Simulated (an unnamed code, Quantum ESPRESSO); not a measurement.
# Complex bands of TiO2, fluorite type, lattice constant set to 4.757 Å, part 4 of 4

Wanted: the complex band structure of TiO2, fluorite type, lattice constant set to 4.757 Å, as for a tunnel barrier.

Quantum ESPRESSO 7.5; plane-wave DFT, LDA, GBRV ultrasoft pseudopotentials; cross-check by the unnamed code with PAW datasets.

So far. Step 2 (SCF with pw.x): The run needed 31 iterations to bring the estimated error under 1e-09 Ry.

The structure was built from a prototype and need not be the compound's stable phase.

## Step 6: Cross-check with the unnamed code

As a check, the same structure is run in the unnamed code.

Level of this step: plane-wave DFT, LDA, unnamed-code PAW (unnamed code).

The input, input.yaml:

```yaml
crystal:
  lattice:
    - [3.3637069581, 0.0, 0.0]
    - [0.0, 3.3637069581, 0.0]
    - [0.0, 0.0, 4.757]
  atoms:
    - { symbol: Ti, position: [0.0, 0.0, 0.0] }
    - { symbol: O, position: [0.5, 0.0, 0.25] }
    - { symbol: O, position: [0.0, 0.5, 0.25] }
    - { symbol: Ti, position: [0.5, 0.5, 0.5] }
    - { symbol: O, position: [0.5, 0.0, 0.75] }
    - { symbol: O, position: [0.0, 0.5, 0.75] }
kpoints:
  mp_grid: { grid: [8, 8, 6] }
hamiltonian:
  xc: lda
scf:
  occupations: { method: fixed }
  convergence: { dr2_threshold: 1.0e-09 }
output:
  transmission:
    leads: [[0, 0]]
    kpoints: [[0, 0], [0.5, 0], [0.5, 0.5], [0.25, 0]]
    e_range: [-1.92, 7.44]
    de: 0.24
```

Started as:

```console
> dft run input.yaml --threads 2 --pin off --max-ram 4096MiB --backend cpu --events-out ev --progress --plain --runs-dir out
```

Numbers of over 12 decimals in the logs are rounded to 6 here.

Log:

```text
Engine: dft, x86_64-unknown-linux-gnu
Pseudopotentials: kind: paw
Pseudopotential: Ti, paw, valence charge 12, recommended cutoff 420 eV (normal), Ti.paw
Pseudopotential: O, paw, valence charge 6, recommended cutoff 420 eV (normal), O.paw
Functional definition: SPW92
  exchange = slater_x
  correlation = pw_c
Crystal: 6 atoms, lattice volume = 53.823 Å³
Basis set: ecut = 420 eV, 1055 PW (Γ)
Bands: 30, of which v1, the nominal top of the filled ones, is band 24 counted from 1 (23 counted from 0)
Symmetry: 32 space group operations
Space group: Fm-3m (ITA 225), of the structure as read, at distance tolerance 3.8e-5 Å
k-points: 60 of 384
Non-local potential: Ti, projectors of the file, l = 0: 3, l = 1: 2, l = 2: 3, l = 3: 1
Non-local potential: O, projectors of the file, l = 0: 2, l = 1: 2, l = 2: 1
PAW form: soft (Blöchl's): semilocal exchange-correlation on the pseudo side does not see the compensation charge
PAW frozen core: Ti, regenerated for the run's functional, and the local potential with it (the file was generated under x = pbe(κ = 0.804, μ = 0.219515), c = pbe(β = 0.066725))
PAW frozen core: O, regenerated for the run's functional, and the local potential with it (the file was generated under x = pbe(κ = 0.804, μ = 0.219515), c = pbe(β = 0.066725))
PAW one-centre angular grid: Ti, 590 points (default); XC on 64 Gauss nodes
PAW one-centre angular grid: O, 110 points (default); XC on 64 Gauss nodes
Initial density: superposition of atomic densities (neutral atoms: chi_scale 0, normalization atom), corrected by the library's trained network
Initial wavefunctions: pseudopotential atomic-orbital guess
Functional: x = slater, c = lda
SCF iter   1: F=—  HF=-7129.150529 eV  |F-HF|=—  |Δ(HF+E_count)|=         —  Δρ=2.02e-2  dr2=1.91e-1  ethr=1.77e-3  ⟨swp⟩=3.9  Hψ=6731  notcnv=0  defer=147
preconditioner: auto → Resta (q_TF=auto, 2.677 Å⁻¹)  ε∞=10.3  [insulator: Δε(μ)=0.839 eV  Ē_g=9.399 eV  n_scr=20 (ndim 8)  ℏωp=28.6 eV  f_vac=0.022  ε∞_Penn≈10.3]
SCF iter   2: F=—  HF=-7129.119350 eV  |F-HF|=—  |Δ(HF+E_count)|=   3.12e-2  Δρ=1.04e-2  dr2=4.61e-2  ethr=3.97e-4  ⟨swp⟩=2.1  Hψ=3028  notcnv=0  defer=225
SCF iter   3: F=—  HF=-7129.111423 eV  |F-HF|=—  |Δ(HF+E_count)|=   7.93e-3  Δρ=3.71e-3  dr2=4.70e-3  ethr=9.61e-5  ⟨swp⟩=2.0  Hψ=2512  notcnv=0  defer=215
SCF iter   4: F=—  HF=-7129.110219 eV  |F-HF|=—  |Δ(HF+E_count)|=   1.20e-3  Δρ=8.45e-4  dr2=2.48e-4  ethr=9.80e-6  ⟨swp⟩=2.7  Hψ=3108  notcnv=0  defer=232
SCF iter   5: F=—  HF=-7129.110170 eV  |F-HF|=—  |Δ(HF+E_count)|=   4.87e-5  Δρ=1.27e-4  dr2=1.17e-5  ethr=5.16e-7  ⟨swp⟩=2.1  Hψ=2703  notcnv=0  defer=125
SCF iter   6: F=—  HF=-7129.110166 eV  |F-HF|=—  |Δ(HF+E_count)|=   3.80e-6  Δρ=4.77e-5  dr2=1.04e-6  ethr=2.44e-8  ⟨swp⟩=2.0  Hψ=2370  notcnv=0  defer=120
SCF iter   7: F=—  HF=-7129.110167 eV  |F-HF|=—  |Δ(HF+E_count)|=   1.01e-6  Δρ=8.78e-6  dr2=4.50e-8  ethr=2.16e-9  ⟨swp⟩=2.7  Hψ=2921  notcnv=0  defer=120
SCF iter   8: F=—  HF=-7129.110167 eV  |F-HF|=—  |Δ(HF+E_count)|=   3.82e-9  Δρ=2.24e-6  dr2=2.75e-9  ethr=9.38e-11  ⟨swp⟩=2.0  Hψ=2221  notcnv=0  defer=120
SCF iter   9: F=-7129.110167 eV  HF=-7129.110167 eV  |F-HF|=1.55e-11  |Δ(HF+E_count)|=  2.45e-10  Δρ=2.41e-7  dr2=2.54e-11  ethr=2.08e-12  ⟨swp⟩=7.7  Hψ=5329  notcnv=0
SCF 1 converged in 9 iterations: F = -7129.110167 eV  dr2 = 2.54e-11
  greatest PAW one-centre occupation: 0.999 electrons in one spin orbital (limit 2), on the Ti atom at site 3 (counted from 0), in its partial waves of l = 0
transmission: 10 of 40 steps passed
transmission: 20 of 40 steps passed
transmission: 30 of 40 steps passed
transmission: 40 of 40 steps passed
SCF converged after 9 iterations
Free energy (F): -7129.110167 eV
Harris-Foulkes:  -7129.110167 eV  (|F-HF|=1.55e-11)
Internal energy: -7129.110167 eV  (E = F + TS)
E sigma→0 (E₀):  -7129.110167 eV
Fermi energy:    12.291578 eV
--- Per-component energies (eV) ---
  E_band       = -269.958017
  E_kinetic    = 1246.506400
  E_local      = -2547.268086  (includes V_loc(G=0)·N_el)
  E_nonlocal   = 212.867383
  E_hartree    = 960.640756
  E_xc         = -488.020627
  E_vxc        = -622.367082  (∫ρ·V_xc dr)
  E_paw        = -2580.490664  (= ΣΔE_a)
  E_vpaw       = -480.988360  (= ΣTr[D̂ρ^β])
  E_aug_tail   = 0.010316  (compensation charges beyond the density's cutoff)
  E_ewald      = -3934.395232
  E_core_change = 1.039587  (= ΣΔE_core)
  E_smearing   = -0.000000  (= −TS)
  E_closure    = -0.000000  (closes the sum)
  Σ components = -7129.110167   (vs F -7129.110167, Δ=0.00e0)
--- Band table (eV; the first three rows and the last of 60) ---
  k-point 0: bands = [... 20 lower, 11.3897, 11.3897, 11.3897, 12.2916, 13.3322, 13.3322, 14.0809, 14.0930, ... 2 higher]
  k-point 1: bands = [... 20 lower, 10.6011, 11.3940, 11.3940, 11.5944, 13.3796, 13.6870, 14.0380, 14.1327, ... 2 higher]
  k-point 2: bands = [... 20 lower, 10.7896, 10.7896, 11.3580, 11.3580, 13.5114, 13.8911, 14.0922, 14.2363, ... 2 higher]
  k-point 59: bands = [... 20 lower, 10.2463, 10.2463, 12.0386, 12.0386, 14.1275, 14.1275, 14.4929, 14.4929, ... 2 higher]
--- Transmission ---
  basis      : 97 plane waves across, 10 finite elements along
  points     : 4, as listed
  energies   : 40 from -1.920000 to 7.440000 eV about the Fermi level, 0.240000 eV apart; the leads are filled to 0.520305 eV, and channels, transmission and decay are at 0.480000 eV
  crystal 0  : O4Ti2, at the sites [0, 0], period 4.7570 Å: whole cells are its period
    offset         : up to 0.0000 Å between an atom of the period and one for which it stands
    channels       : 0.000000e0 a spin
    conductance    : none, the energies end too early or step too widely for 300 K: set another output.transmission.e_range or a lower de, or, where they end at an eighth of basis.ecutwfc, a higher one
    slowest decay  : 0.1567 /Å at (0.0000, 0.0000)
```

Run time: 14 s. Hardware: 2 threads of Intel Xeon Platinum 8488C (Sapphire Rapids), shared host; peak memory 0.47 GiB; 18 s of CPU time.

Numbers from this step:

* free energy: -7129.1102 eV
* gap by band count: 1.041 eV
* symmetry operations: 32
* slowest decay at the grid energy nearest mid-gap: 0.1567 Å⁻¹
* peak of the smallest κ at the zone centre: 0.1567 Å⁻¹
* peak of the smallest κ at (1/2, 0): 0.4031 Å⁻¹
* peak of the smallest κ at (1/2, 1/2): 0.4789 Å⁻¹
* peak of the smallest κ at (1/4, 0): 0.2334 Å⁻¹
* valence top, on the run's zero: 12.29 eV

K across = (0, 0) in the cell's reciprocal vectors; values within 0.0025 1/Å of each other count once, columns are sorted by size at each energy, a dash where no further value was kept. Table of Im kz of the slowest decaying states by energy, zero at the highest filled level of the SCF mesh:

```tsv
energy (eV)	decay 1 (Å⁻¹)	decay 2 (Å⁻¹)	decay 3 (Å⁻¹)
-1.92	0.807	1.05	1.26
-1.68	0.753	1.02	1.23
-1.20	0.583	0.977	1.19
-0.96	0.363	0.951	1.16
-0.72	0.0918	0.373	0.924
-0.24	0.157	0.529	0.863
0.00	0.0119	0.170	0.569
0.24	0.115	0.174	0.597
0.72	0.144	0.184	0.539
0.96	0.0819	0.204	0.280
1.20	0.217	0.566	0.653
1.68	0.227	0.286	0.657
1.92	0.224	0.310	0.654
2.16	0.214	0.292	0.511
2.64	0.170	0.490	0.627
2.88	0.122	0.544	0.609
3.36	0.558	0.578	0.614
3.60	0.520	0.562	0.637
3.84	0.466	0.547	0.655
4.32	0.153	0.521	0.678
4.56	0.508	0.514	0.685
4.80	0.495	0.618	0.689
5.28	0.467	0.692	0.737
5.52	0.451	0.691	0.778
5.76	0.187	0.354	0.434
6.24	0.342	0.392	0.679
6.48	0.366	0.387	0.672
6.72	0.335	0.423	0.664
7.20	0.249	0.475	0.645
7.44	0.178	0.494	0.634
```

K across = (0, 0) in the cell's reciprocal vectors. The Re kz of states that move upwards by energy, zero at the highest filled level of the SCF mesh:

```tsv
energy (eV)	channel 1 (Å⁻¹)	channel 2 (Å⁻¹)	channel 3 (Å⁻¹)	channel 4 (Å⁻¹)
-1.92	-0.413	-0.257	0.239	0.239
-1.44	-0.341	-0.176	0.471	0.471
-1.20	-0.304	-0.126	0.604	0.604
-0.72	-0.224	-	-	-
-0.48	-0.178	-	-	-
0.00	-	-	-	-
0.24	-	-	-	-
0.72	-	-	-	-
0.96	-	-	-	-
1.44	-0.623	0.240	-	-
1.92	0.385	0.556	-	-
2.16	-	-	-	-
2.64	-	-	-	-
2.88	-	-	-	-
3.36	0.163	-	-	-
3.60	0.237	-	-	-
4.08	0.373	-	-	-
4.56	-0.649	-0.649	0.524	-
4.80	-0.512	-0.512	0.613	-
5.28	-0.462	-0.283	-0.283	-
5.52	-0.231	-0.131	-0.131	-
6.00	-	-	-	-
6.24	-	-	-	-
6.72	-	-	-	-
6.96	-	-	-	-
7.44	-	-	-	-
```

K across = (1/2, 0) in the cell's reciprocal vectors; values within 0.0025 1/Å of each other count once, columns are sorted by size at each energy, a dash where no further value was kept. Im kz of the slowest decaying states against energy, zero at the highest filled level of the SCF mesh:

```tsv
energy (eV)	decay 1 (Å⁻¹)	decay 2 (Å⁻¹)	decay 3 (Å⁻¹)
-1.92	0.319	0.420	1.27
-1.44	0.380	0.513	1.20
-0.96	0.210	0.409	0.572
-0.48	0.342	0.417	0.607
-0.24	0.389	0.413	0.616
0.00	0.403	0.429	0.619
0.24	0.387	0.464	0.617
0.72	0.332	0.512	0.605
1.20	0.210	0.435	0.532
1.68	0.433	0.704	-
2.16	0.474	0.760	-
2.64	0.295	0.430	0.800
2.88	0.349	0.370	0.815
3.36	0.414	0.585	0.836
3.84	0.437	0.668	0.848
4.32	0.412	0.714	0.854
4.80	0.250	0.744	0.854
5.28	0.183	0.319	0.764
5.76	0.388	0.650	0.780
6.00	0.449	0.758	0.789
6.48	0.531	0.811	0.822
6.96	0.572	0.806	0.846
7.44	0.578	0.789	0.894
```

K across = (1/2, 1/2) in the cell's reciprocal vectors; values within 0.0025 1/Å of each other count once, columns are sorted by size at each energy, a dash where no further value was kept. Table of Im kz of the slowest decaying states by energy, zero at the highest filled level of the SCF mesh:

```tsv
energy (eV)	decay 1 (Å⁻¹)	decay 2 (Å⁻¹)	decay 3 (Å⁻¹)
-1.92	0.267	0.334	0.549
-1.44	0.447	0.504	0.560
-0.96	0.488	0.563	0.572
-0.48	0.340	0.555	0.682
-0.24	0.547	0.737	1.27
0.00	0.0282	0.536	0.794
0.24	0.369	0.522	0.857
0.72	0.477	0.548	1.01
1.20	0.397	0.630	0.922
1.68	0.201	0.572	0.674
2.16	0.692	0.731	0.937
2.64	0.404	0.688	0.811
2.88	0.482	0.676	0.713
3.36	0.593	0.630	0.954
3.84	0.527	0.677	0.969
4.32	0.0444	0.748	0.965
4.80	0.319	0.506	0.824
5.28	0.413	0.689	0.899
5.76	0.468	0.794	0.912
6.00	0.488	0.835	0.916
6.48	0.519	0.901	0.922
6.96	0.540	0.925	0.954
7.44	0.555	0.925	0.997
```

K across = (1/4, 0) in the cell's reciprocal vectors; values within 0.0025 1/Å of each other count once, columns are sorted by size at each energy, a dash where no further value was kept. Im kz of the slowest decaying states against energy, zero at the highest filled level of the SCF mesh:

```tsv
energy (eV)	decay 1 (Å⁻¹)	decay 2 (Å⁻¹)	decay 3 (Å⁻¹)
-1.92	0.228	0.764	-
-1.44	0.309	0.560	0.831
-0.96	0.395	0.640	0.848
-0.48	0.163	0.431	0.675
-0.24	0.131	0.195	0.438
0.00	0.184	0.217	0.437
0.24	0.219	0.229	0.429
0.72	0.227	0.263	0.385
1.20	0.144	0.271	0.279
1.68	0.230	0.586	0.592
2.16	0.252	0.383	0.402
2.64	0.332	0.406	0.514
2.88	0.301	0.446	0.536
3.36	0.239	0.485	0.645
3.84	0.0262	0.470	0.576
4.32	0.313	0.685	0.699
4.80	0.0142	0.686	0.770
5.28	0.164	0.687	0.797
5.76	0.361	0.438	0.677
6.00	0.435	0.531	0.660
6.48	0.524	0.579	0.724
6.96	0.502	0.578	0.767
7.44	0.444	0.614	0.745
```

## Step 7: Worked from the printed numbers

T falls as exp(−2κd). With κ = 0.155 1/Å, 10 Å of barrier pass exp(−2 × 0.155 × 10) = 0.045 of that channel, interfaces aside.

## Step 8: Results

| Item | Value |
| --- | --- |
| gap on the SCF mesh | 1.04 eV |
| smallest κ at mid-gap among the four k points, at the zone centre | 0.155 Å⁻¹ |
| peak of the smallest κ in the stop band at the zone centre | 0.157 Å⁻¹ |
| peak of the smallest κ in the stop band at (1/2, 0) | 0.404 Å⁻¹ |
| peak of the smallest κ in the stop band at (1/2, 1/2) | 0.477 Å⁻¹ |
| peak of the smallest κ in the stop band at (1/4, 0) | 0.234 Å⁻¹ |
| energy of the peak at the zone centre, over the highest filled level | 0.48 eV |
| peak at the zone centre by the unnamed code | 0.157 Å⁻¹ |

**Reading.** With a gap of 1.04 eV on the mesh, the smallest κ at mid-gap among the four k points, at the zone centre is 0.155 Å⁻¹ (LDA, GBRV ultrasoft). For a barrier with the Fermi level at mid-gap the slowest state found, at the zone centre, loses a factor of ten in probability every 7.4 Å or so. Stop bands away from the zone centre are mostly wider than the gap, so their peaks can lie above the conduction bottom. At the zone centre pwcond's peak is 0.157 and the unnamed code's 0.157 1/Å, 0 % apart. The gap holds only 4 points of the energy grid, so peaks are resolved roughly. The cell is the a/√2 one, turned by 45°, with two primitive cells, so X along [001] folds onto kz = 0. A semilocal gap is too small, often by a third to a half and by more in narrow-gap crystals, so real barriers decay faster.

[Logs are printed without paths, hosts, clocks, repeated set-up lines and the standing remarks that a program may print on its own settings, such as how far it seeks lower states.]

[Hosts, paths, dates, database ids (printed as entryN), source tags and the programs' standing remarks are cut or masked in the printed files.]

[Maps of the electrostatic potential energy from the unnamed code leave out the sawtooth potential of an applied field or a dipole correction, so their vacuum need not be flat; planar profiles and work functions include it.]
